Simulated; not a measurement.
# TePtS monolayer, Janus: vibrational entropy S against temperature, fitted and tested on a withheld row

System: TePtS monolayer, Janus, 1 Pt, 1 S and 1 Te in the cell. Cell as run: a = 3.732, b = 3.732, c = 30.000 Å, angles 90.0, 90.0, 120.0°, 3 atoms. From the study “TePtS monolayer, Janus: phonons and vibrational spectra”.

Method: DFT LDA, scalar-relativistic, plane waves, PAW; PAW set soft_1. Settings shared by all rows: cutoff 420 eV, 12×12×1 k-mesh, 6×6×1 q-mesh, fixed occupations, PAW set soft 1. Values taken over the cell's volume include its vacuum. The program's warnings: phonon interpolation lacks quadrupole term and vibrations at or below zero. Without the field, the optical modes at Γ span 177 to 301 cm⁻¹. In a sheet or slab the interpolated bending branch near Γ is rough, since the rotational sum rule isn't imposed. Spin-orbit coupling is left out, which can matter for the heavy elements here. The starting cell was built on a prototype and not taken from a measurement. These are harmonic frequencies at zero temperature: anharmonic shifts, linewidths and thermal expansion are left out.

Harmonic thermodynamic functions per atom, from the density of states. Interpolated from a 6×6×1 q mesh.

Results; the value marked ? is withheld:

| temperature (K) | vibrational entropy S (J/mol-atom/K) |
| --- | --- |
| 0 | 0.00 |
| 100 | 12.08 |
| 200 | 24.79 |
| 300 | 33.84 |
| 400 | 40.62 |
| 500 | 45.99 |
| 600 | 50.43 |
| 700 | 54.21 |
| 800 | 57.50 |
| 900 | 60.40 |
| 1000 | ? |

**Question.** What vibrational entropy S should the row at temperature = 1000 K hold? Fit a suitable law to the other rows.

**Law.** At high temperature the harmonic entropy is S = 3R [ln(T/θ₀) + 1] + b/T², with kθ₀ the geometric mean of ħω, so S − 3R ln T is a straight line in 1/T² (3R = 24.943 J/(mol K), T in K). Only rows from 300 K up are used. In symbols, S − 3R ln T = c0 + c1 (10⁴/T²), with vibrational entropy S in J/mol-atom/K.

**Fit.** Least squares on 7 rows: the means are 0.0413953 for 10⁴/T² and -109.017 for S − 3R ln T; the sums about the means are Sxx = 0.00744136 and Sxy = 0.0632871. So c1 = Sxy/Sxx = 8.5048 and c0 = -109.017 − c1 × 0.0413953 = -109.369.

| temperature (K) | 10⁴/T² | S − 3R ln T | computed | fit | computed − fit |
| --- | --- | --- | --- | --- | --- |
| 300 | 0.11111 | -108.4317 | 33.84 | 33.848 | -0.008 |
| 400 | 0.0625 | -108.8275 | 40.62 | 40.610 | 0.010 |
| 500 | 0.04 | -109.0235 | 45.99 | 45.985 | 0.005 |
| 600 | 0.027778 | -109.1312 | 50.43 | 50.428 | 0.002 |
| 700 | 0.020408 | -109.1962 | 54.21 | 54.211 | -0.001 |
| 800 | 0.015625 | -109.2369 | 57.50 | 57.501 | -0.001 |
| 900 | 0.012346 | -109.2749 | 60.40 | 60.411 | -0.011 |

The intercept is 3R (1 − ln θ₀), so θ₀ = exp(1 − c0/3R) = 218 K, or 152 cm⁻¹.

**Prediction.** At temperature = 1000 K, 10⁴/T² = 0.01, the fit gives S − 3R ln T = -109.2840, so the law predicts 63.019 J/mol-atom/K. The computed value is 63.01 J/mol-atom/K, 0.009 below the prediction (under 0.1 % of it). The row lies beyond the fitted rows, so this is an extrapolation.

Run time: 33 min on 4 threads of Arm Neoverse N1, shared host (DFPT phonons, LDA, TePtS, 3 atoms, k-mesh 12×12×1, cutoff 420 eV, q-mesh 6×6×1).

[Hosts, paths, dates, database ids (printed as entryN), source tags and the programs' standing remarks are cut or masked in the printed files.]
